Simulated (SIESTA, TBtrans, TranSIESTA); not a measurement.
## Transport through W chain with one bond drawn out by 0.3 Å, first of a series

How does the conductance change along a series of junctions, the first being W chain with one bond drawn out by 0.3 Å? The current runs along the third cell vector; the first and last atoms are layers of the leads.

Calculated with SIESTA 5.4.2, TranSIESTA 5.4.2 and TBtrans 5.4.2; PBE, numerical atomic orbitals (SZP), PseudoDojo norm-conserving files converted to PSML; Green functions with half-infinite leads, in the first sound run; inputs show where later runs differ.

This is a report of a sequence of runs, with most program output left out.

### Step 1. The structure

The cell holds 12 atoms: 12 W. Cell: a = 9.000 Å, b = 9.000 Å, c = 27.300 Å, α = 90.0°, β = 90.0°, γ = 90.0°. Regions: left electrode layer, 4 atoms (4 W); scattering region, 4 atoms (4 W); right electrode layer, 4 atoms (4 W). Vacuum lies along a and b. The structure's axis is c.

Structure file:

```
W
1.0
     9.00000    0.00000    0.00000
     0.00000    9.00000    0.00000
     0.00000    0.00000   27.30000
W
12
Direct
  0.50000 0.50000 0.04121
  0.50000 0.50000 0.12363
  0.50000 0.50000 0.20604
  0.50000 0.50000 0.28846
  0.50000 0.50000 0.37088
  0.50000 0.50000 0.45330
  0.50000 0.50000 0.54670
  0.50000 0.50000 0.62912
  0.50000 0.50000 0.71154
  0.50000 0.50000 0.79396
  0.50000 0.50000 0.87637
  0.50000 0.50000 0.95879
```

### Step 2. One principal layer of the lead

First the electrode alone: a periodic run of one principal layer, saved for the self-energies. Its Fermi level is the reference for all that follows.

Input file ELEC.fdf:

```
SystemLabel ELEC
NumberOfAtoms 4
NumberOfSpecies 1
%block ChemicalSpeciesLabel
  1 74 W
%endblock ChemicalSpeciesLabel
LatticeConstant 1.0 Ang
%block LatticeVectors
  9.000000 0.000000 0.000000
  0.000000 9.000000 0.000000
  0.000000 0.000000 9.000000
%endblock LatticeVectors
AtomicCoordinatesFormat Ang
%block AtomicCoordinatesAndAtomicSpecies
  4.500000 4.500000 1.125000 1
  4.500000 4.500000 3.375000 1
  4.500000 4.500000 5.625000 1
  4.500000 4.500000 7.875000 1
%endblock AtomicCoordinatesAndAtomicSpecies
XC.Functional GGA
XC.Authors PBE
PAO.BasisSize SZP
PAO.EnergyShift 0.01 Ry
PAO.SplitNorm 0.15
Mesh.Cutoff 300 Ry
ElectronicTemperature 300 K
Spin non-polarized
MaxSCFIterations 200
SCF.MustConverge true
SCF.DM.Tolerance 0.0001
SCF.H.Tolerance 0.001 eV
SCF.Mixer.Method Pulay
SCF.Mixer.Weight 0.1
SCF.Mixer.History 10
WriteMullikenPop 1
%block kgrid.MonkhorstPack
  1 0 0 0.0
  0 1 0 0.0
  0 0 34 0.0
%endblock kgrid.MonkhorstPack
Diag.ParallelOverK true
TS.HS.Save true
TS.DE.Save true
```

Launch:

```bash
$ OMP_NUM_THREADS=1 mpirun -n 4 siesta ELEC.fdf > s0.lead.out
```

Wall time 2.9 s (4 MPI ranks of Arm Neoverse V2, shared host); peak memory 0.72 GiB.

Numbers from this step:

```yaml
free_energy: -8224.5976 eV
fermi_energy: -2.802 eV
orbitals: 52
largest_coupling_past_the_next_principal_layer: 0 eV
```

SIESTA lists orbital radii in bohr. The longest on the lead's atoms, 6.68 bohr, is 3.54 Å, so two such orbitals overlap up to 7.07 Å; the nearest atoms of layers two apart are 11.25 Å apart. The projectors of the pseudopotentials let the Hamiltonian reach a little farther than the overlap.

The open system couples each principal layer to its neighbours alone. The stored Hamiltonian has no element past the next layer.

### Step 3. The junction at zero bias, case stretch 0.3 Å

This step: PBE, numerical atomic orbitals (SZP), PseudoDojo norm-conserving files converted to PSML; open system by non-equilibrium Green functions (TranSIESTA 5.4.2).

Now the junction itself. A periodic cycle gives a start, then the density is found from Green functions with open boundaries, summed on a complex contour that starts below the deepest valence shell.

Input file DEV.fdf:

```
SystemLabel DEV
NumberOfAtoms 12
NumberOfSpecies 1
%block ChemicalSpeciesLabel
  1 74 W
%endblock ChemicalSpeciesLabel
LatticeConstant 1.0 Ang
%block LatticeVectors
  9.000000 0.000000 0.000000
  0.000000 9.000000 0.000000
  0.000000 0.000000 27.300000
%endblock LatticeVectors
AtomicCoordinatesFormat Ang
%block AtomicCoordinatesAndAtomicSpecies
  4.500000 4.500000 1.125000 1
  4.500000 4.500000 3.375000 1
  4.500000 4.500000 5.625000 1
  4.500000 4.500000 7.875000 1
  4.500000 4.500000 10.125000 1
  4.500000 4.500000 12.375000 1
  4.500000 4.500000 14.925000 1
  4.500000 4.500000 17.175000 1
  4.500000 4.500000 19.425000 1
  4.500000 4.500000 21.675000 1
  4.500000 4.500000 23.925000 1
  4.500000 4.500000 26.175000 1
%endblock AtomicCoordinatesAndAtomicSpecies
XC.Functional GGA
XC.Authors PBE
PAO.BasisSize SZP
PAO.EnergyShift 0.01 Ry
PAO.SplitNorm 0.15
Mesh.Cutoff 300 Ry
ElectronicTemperature 300 K
Spin non-polarized
MaxSCFIterations 200
SCF.MustConverge true
SCF.DM.Tolerance 0.002
SCF.H.Tolerance 0.03 eV
TS.SCF.DM.Tolerance 0.0001
TS.SCF.H.Tolerance 2.205e-04 Ry
SCF.Mixer.Method Pulay
SCF.Mixer.Weight 0.1
SCF.Mixer.History 10
WriteMullikenPop 1
%block kgrid.MonkhorstPack
  1 0 0 0.0
  0 1 0 0.0
  0 0 6 0.0
%endblock kgrid.MonkhorstPack
%block TS.Elecs
  Left
  Right
%endblock TS.Elecs
%block TS.Elec.Left
  HS ELEC.TSHS
  DM-init bulk
  chemical-potential Left
  semi-inf-direction -A3
  electrode-position 1
  bulk true
  Eta 0.0001 eV
  Out-of-core true
  tbt.Out-of-core false
%endblock TS.Elec.Left
%block TS.Elec.Right
  HS ELEC.TSHS
  DM-init bulk
  chemical-potential Right
  semi-inf-direction +A3
  electrode-position end -1
  bulk true
  Eta 0.0001 eV
  Out-of-core true
  tbt.Out-of-core false
%endblock TS.Elec.Right
%block TS.ChemPots
  Left
  Right
%endblock TS.ChemPots
%block TS.ChemPot.Left
  mu V/2
  contour.eq
    begin
      C-Left
      T-Left
    end
%endblock TS.ChemPot.Left
%block TS.Contour.C-Left
  part circle
  from -100.0 eV + V/2 to -10 kT + V/2
  points 40
  method g-legendre
%endblock TS.Contour.C-Left
%block TS.Contour.T-Left
  part tail
  from prev to inf
  points 10
  method g-fermi
%endblock TS.Contour.T-Left
%block TS.ChemPot.Right
  mu -V/2
  contour.eq
    begin
      C-Right
      T-Right
    end
%endblock TS.ChemPot.Right
%block TS.Contour.C-Right
  part circle
  from -100.0 eV - V/2 to -10 kT - V/2
  points 40
  method g-legendre
%endblock TS.Contour.C-Right
%block TS.Contour.T-Right
  part tail
  from prev to inf
  points 10
  method g-fermi
%endblock TS.Contour.T-Right
TS.Elecs.Neglect.Principal true
TS.Contours.Eq.Pole 2.5 eV
%block TS.Contours.nEq
  neq
%endblock TS.Contours.nEq
%block TS.Contour.nEq.neq
  part line
  from -|V|/2 - 5 kT to |V|/2 + 5 kT
  delta 0.02 eV
  method mid-rule
%endblock TS.Contour.nEq.neq
SaveElectrostaticPotential true
DM.UseSaveDM true
SolutionMethod transiesta
TS.Voltage 0 eV
TS.SCF.dQ.Converge false
TS.Contours.nEq.Eta 0.005 eV
```

Launch:

```bash
$ OMP_NUM_THREADS=1 mpirun -n 4 siesta DEV.fdf > s0.scf0.out
```

The job ended after 16 s (4 MPI ranks; peak memory 0.97 GiB).

Numbers from this step:

- orbitals: 156
- excess charge of the open region: -0.00341 e

The open region is not held to a fixed charge; it ends 0.0034 electron under neutrality, which is small.

### Step 4. T(E) at 0 V, case stretch 0.3 Å

This step: PBE, numerical atomic orbitals (SZP), PseudoDojo norm-conserving files converted to PSML; open system by non-equilibrium Green functions (TBtrans 5.4.2).

T(E) comes from the Green function of the saved Hamiltonian with both leads attached, energy by energy.

Input file TBT.fdf:

```
TS.Voltage 0 eV
%block TBT.k
  1 0 0 0.0
  0 1 0 0.0
  0 0 1 0.0
%endblock TBT.k
%block TBT.Contour.line
  from -2.0125 eV to 2.0125 eV
  delta 0.025 eV
  method mid-rule
%endblock TBT.Contour.line
TBT.T.Bulk true
TBT.DOS.Gf true
TBT.T.Eig 3
TBT.Elecs.Eta 0.0001 eV
TBT.DOS.A true
TBT.Current.Orb true
%include DEV.fdf
```

Launch:

```bash
$ OMP_NUM_THREADS=1 mpirun -n 4 tbtrans TBT.fdf > s0.tbt0.out
```

Elapsed: 1.3 s, on 4 MPI ranks; peak memory 0.18 GiB.

Numbers from this step:

| Property | Result |
| --- | --- |
| transmission at the Fermi level | 5.084 |
| open channels of the lead | 5.998 |
| conductance | 5.082 G₀ |
| thermopower | 0.2511 μV/K |

One spin. Table of transmission by energy, zero at the Fermi level:

```
energy (eV)  transmission
     -2.000          2.47
     -1.800          2.84
     -1.600          3.06
     -1.400          3.19
     -1.200          3.27
     -1.000          3.33
     -0.800          3.38
     -0.600          4.15
     -0.400          4.87
     -0.200          5.07
     -0.075          5.09
      0.000          5.08
      0.200          5.02
      0.400          4.91
      0.600          4.78
      0.800          4.67
      1.000          4.56
      1.200          4.48
      1.400          4.40
      1.600          4.29
      1.800          3.91
      2.000          1.63
```

Mulliken DOS an atom, one spin over height of the atomic layer and energy from the Fermi level.

Ten even steps from '0' (0.34 states/eV) to '9' (2.46 states/eV), each cell a mean:
```
0110
9779
7447
5445
4444
2332
1441
1441
1441
1441
1441
2552
4554
6666
6446
0110
0110
0110
0110
0110
1111
2222
```
Columns: height of the atomic layer (Å) from 10.1 to 17.2 (not evenly spaced); rows upwards: energy from the Fermi level (eV) from -2 to 2.

One spin. Open channels of the lead against energy, zero at the Fermi level:

energy (eV), open channels of the lead and a bar from the least value:
```
   -2.000       4.00 ###############
   -1.900       4.00 ###############
   -1.800       4.00 ###############
   -1.700       4.00 ###############
   -1.600       4.00 ###############
   -1.500       4.00 ###############
   -1.400       4.00 ###############
   -1.300       4.00 ###############
   -1.200       4.00 ###############
   -1.100       4.00 ###############
   -1.000       4.00 ###############
   -0.900       4.00 ###############
   -0.800       4.00 ###############
   -0.700       5.99 ##############################
   -0.600       6.00 ##############################
   -0.500       6.00 ##############################
   -0.400       6.00 ##############################
   -0.300       6.00 ##############################
   -0.200       6.00 ##############################
   -0.100       6.00 ##############################
    0.000       6.00 ##############################
    0.100       6.00 ##############################
    0.200       6.00 ##############################
    0.300       6.00 ##############################
    0.400       6.00 ##############################
    0.500       6.00 ##############################
    0.600       6.00 ##############################
    0.700       6.00 ##############################
    0.800       6.00 ##############################
    0.900       6.00 ##############################
    1.000       6.00 ##############################
    1.100       6.00 ##############################
    1.200       6.00 ##############################
    1.300       6.00 ##############################
    1.400       6.00 ##############################
    1.500       6.00 ##############################
    1.600       6.00 ##############################
    1.700       6.00 ##############################
    1.800       5.99 ##############################
    1.900       2.00 
    2.000       2.00
```

The density of states, device has structure finer than the step of the table below, so its rows give means over 0.2 eV, whole bins alone (the curve runs from -2 to 2 eV). Peaks (eV: height): -0.57: 7.37, 1.85: 12.6.

One spin; device region. Table of density of states, device by energy, zero at the Fermi level; means over each step:

```
energy (eV)  density of states, device (states/eV)
       -1.8                                   2.98
       -1.6                                   2.53
       -1.4                                   2.23
       -1.2                                   2.02
       -1.0                                   1.87
       -0.8                                   1.92
       -0.6                                   6.81
       -0.4                                   6.36
       -0.2                                   5.13
        0.0                                   4.38
        0.2                                   3.91
        0.4                                   3.67
        0.6                                   3.64
        0.8                                   3.83
        1.0                                   4.23
        1.2                                   4.83
        1.4                                   5.68
        1.6                                   6.94
        1.8                                   7.90
```

Table of eigenchannel transmission by energy, zero at the Fermi level:

```
energy (eV)  channel 1  channel 2  channel 3
     -2.000      0.998      0.710      0.710
     -1.900      0.998      0.726      0.726
     -1.800      0.998      0.742      0.742
     -1.700      0.998      0.755      0.755
     -1.600      0.998      0.768      0.768
     -1.500      0.998      0.779      0.779
     -1.400      0.998      0.789      0.789
     -1.300      0.998      0.799      0.799
     -1.200      0.998      0.807      0.807
     -1.100      0.998      0.815      0.815
     -1.000      0.998      0.822      0.822
     -0.900      0.998      0.829      0.829
     -0.800      0.998      0.835      0.835
     -0.700      0.998      0.841      0.841
     -0.600      0.998      0.846      0.846
     -0.500      0.998      0.851      0.851
     -0.400      0.998      0.855      0.855
     -0.300      0.998      0.859      0.859
     -0.200      0.997      0.863      0.863
     -0.100      0.997      0.867      0.867
      0.000      0.997      0.871      0.871
      0.100      0.997      0.875      0.875
      0.200      0.996      0.878      0.878
      0.300      0.996      0.882      0.882
      0.400      0.995      0.886      0.886
      0.500      0.995      0.889      0.889
      0.600      0.995      0.893      0.893
      0.700      0.994      0.897      0.897
      0.800      0.994      0.901      0.901
      0.900      0.993      0.906      0.906
      1.000      0.993      0.911      0.911
      1.100      0.992      0.916      0.916
      1.200      0.991      0.922      0.922
      1.300      0.991      0.928      0.928
      1.400      0.990      0.936      0.936
      1.500      0.990      0.944      0.944
      1.600      0.989      0.953      0.953
      1.700      0.989      0.963      0.963
      1.800      0.988      0.973      0.973
      1.900      0.988      0.653     3.5e-7
      2.000      0.988      0.639     6.7e-9
```

The conductance is 5.08 G0. The largest eigenchannels at the Fermi level pass 1.00, 0.87 and 0.87; of T(E_F) = 5.08, 2.3 runs in channels that were not listed. By hand: With G0 = 2e²/h = 77.48 µS, G = 5.08 × 77.48 µS = 394 µS, a resistance of 2.54 kΩ.

### Step 5. Self-consistent junction under bias, case stretch 0.3 Å

This step: PBE, numerical atomic orbitals (SZP), PseudoDojo norm-conserving files converted to PSML; open system by non-equilibrium Green functions (TranSIESTA 5.4.2).

The lower lead's level is set to +0.25 eV and the upper one's to -0.25 eV. The run starts from the density of the voltage before, since a large jump in bias often fails to converge.

DEV.fdf: that of step 3 with these lines changed.

```diff
@@ -35,3 +35,3 @@
 Spin non-polarized
-MaxSCFIterations 200
+MaxSCFIterations 120
 SCF.MustConverge true
@@ -40,6 +40,6 @@
 TS.SCF.DM.Tolerance 0.0001
-TS.SCF.H.Tolerance 2.205e-04 Ry
+TS.SCF.H.Tolerance 3.675e-04 Ry
 SCF.Mixer.Method Pulay
 SCF.Mixer.Weight 0.1
-SCF.Mixer.History 10
+SCF.Mixer.History 4
 WriteMullikenPop 1
@@ -134,3 +134,3 @@
 SolutionMethod transiesta
-TS.Voltage 0 eV
+TS.Voltage 0.5 eV
 TS.SCF.dQ.Converge false
```

Launch:

```bash
$ OMP_NUM_THREADS=1 mpirun -n 4 siesta DEV.fdf > s0.scf0.5.out
```

Run time: 15 s. Hardware: 4 MPI ranks; peak memory 0.96 GiB.

Numbers from this step:

* excess charge of the open region: -0.00517 e

Electrostatic, mean over the points within 1.5 Å of the atoms' projections. Table of potential energy less that at 0 V, bias 0.5 V by z:

```
z (Å)  potential energy less that at 0 V, bias 0.5 V (eV)
    0                                               0.250
    1                                               0.237
    2                                               0.225
    3                                               0.212
    4                                               0.200
    5                                               0.190
    6                                               0.183
    7                                               0.186
    8                                               0.194
    9                                               0.172
   10                                              0.0475
   11                                             0.00813
   12                                              0.0813
   13                                              0.0515
   14                                             -0.0465
   15                                              -0.140
   16                                             -0.0309
   17                                             -0.0785
   18                                              -0.167
   19                                              -0.217
   20                                              -0.207
   21                                              -0.193
   22                                              -0.194
   23                                              -0.202
   24                                              -0.212
   25                                              -0.224
   26                                              -0.236
   27                                              -0.248
```

The open region is not held to a fixed charge; it ends 0.0052 electron under neutrality, which is small. Over a third of the bias falls in the electrode layers or within 2 Å of them; a longer scattering region was not tried.

### Step 6. Transmission and current under bias, case stretch 0.3 Å

This step: PBE, numerical atomic orbitals (SZP), PseudoDojo norm-conserving files converted to PSML; open system by non-equilibrium Green functions (TBtrans 5.4.2).

The transmission is formed anew from the Hamiltonian under bias, and the current is its integral weighted by the difference of the leads' Fermi functions.

TBT.fdf: that of step 4 with these lines changed.

```diff
@@ -1,2 +1,2 @@
-TS.Voltage 0 eV
+TS.Voltage 0.5 eV
 %block TBT.k
```

Launch:

```bash
$ OMP_NUM_THREADS=1 mpirun -n 4 tbtrans TBT.fdf > s0.tbt0.5.out
```

It took 1.3 s on 4 MPI ranks; peak memory 0.19 GiB.

Numbers from this step:

| Property | Result |
| --- | --- |
| transmission at the Fermi level | 4.967 |
| current | 1.92e-4 A, both spins |

One spin; bias 0.5 V. Transmission against energy, zero at the mean Fermi level:

```
energy (eV)  transmission
     -2.000          2.41
     -1.800          2.90
     -1.600          3.06
     -1.400          3.17
     -1.200          3.26
     -1.000          3.32
     -0.800          3.36
     -0.600          3.40
     -0.450          5.35
     -0.400          5.17
     -0.200          5.05
      0.000          4.97
      0.200          4.86
      0.400          4.78
      0.600          4.72
      0.800          4.67
      1.000          4.60
      1.200          4.52
      1.400          4.45
      1.600          2.83
      1.800          1.66
      2.000          1.63
```

The current is 192 μA for both spins, so I/V is 4.96 G0. TBtrans prints one spin, half of that. By hand: Landauer's sum over the window from -0.25 to 0.25 eV: T at five even points is 5.06, 5.03, 4.97, 4.90, 4.84, Simpson's rule gives a mean of 4.96, and I ≈ 77.48 µS × 4.96 × 0.5 V = 192 μA, with sharp Fermi edges.

### Step 7. The junction at zero bias, case stretch 0.7 Å

This step: PBE, numerical atomic orbitals (SZP), PseudoDojo norm-conserving files converted to PSML; open system by non-equilibrium Green functions (TranSIESTA 5.4.2).

Changed here: stretch 0.7 Å.

DEV.fdf: that of step 5 with these lines changed.

```diff
@@ -10,3 +10,3 @@
   0.000000 9.000000 0.000000
-  0.000000 0.000000 27.300000
+  0.000000 0.000000 27.700000
 %endblock LatticeVectors
@@ -20,8 +20,8 @@
   4.500000 4.500000 12.375000 1
-  4.500000 4.500000 14.925000 1
-  4.500000 4.500000 17.175000 1
-  4.500000 4.500000 19.425000 1
-  4.500000 4.500000 21.675000 1
-  4.500000 4.500000 23.925000 1
-  4.500000 4.500000 26.175000 1
+  4.500000 4.500000 15.325000 1
+  4.500000 4.500000 17.575000 1
+  4.500000 4.500000 19.825000 1
+  4.500000 4.500000 22.075000 1
+  4.500000 4.500000 24.325000 1
+  4.500000 4.500000 26.575000 1
 %endblock AtomicCoordinatesAndAtomicSpecies
@@ -35,3 +35,3 @@
 Spin non-polarized
-MaxSCFIterations 120
+MaxSCFIterations 200
 SCF.MustConverge true
@@ -40,6 +40,6 @@
 TS.SCF.DM.Tolerance 0.0001
-TS.SCF.H.Tolerance 3.675e-04 Ry
+TS.SCF.H.Tolerance 2.205e-04 Ry
 SCF.Mixer.Method Pulay
 SCF.Mixer.Weight 0.1
-SCF.Mixer.History 4
+SCF.Mixer.History 10
 WriteMullikenPop 1
@@ -134,3 +134,3 @@
 SolutionMethod transiesta
-TS.Voltage 0.5 eV
+TS.Voltage 0 eV
 TS.SCF.dQ.Converge false
```

Launch:

```bash
$ OMP_NUM_THREADS=1 mpirun -n 4 siesta DEV.fdf > s1.scf0.out
```

Run time: 17 s. Hardware: 4 MPI ranks; peak memory 0.99 GiB.

This step gave:

* excess charge of the open region: -0.0151 e

The open region is not held to a fixed charge; it ends 0.015 electron under neutrality, which is small.

[end of part 1 of 2]

[Logs are printed without paths, hosts, clocks, repeated set-up lines and the standing remarks that a program may print on its own settings, such as how far it seeks lower states.]

[Hosts, paths, dates, database ids (printed as entryN), source tags and the programs' standing remarks are cut or masked in the printed files.]
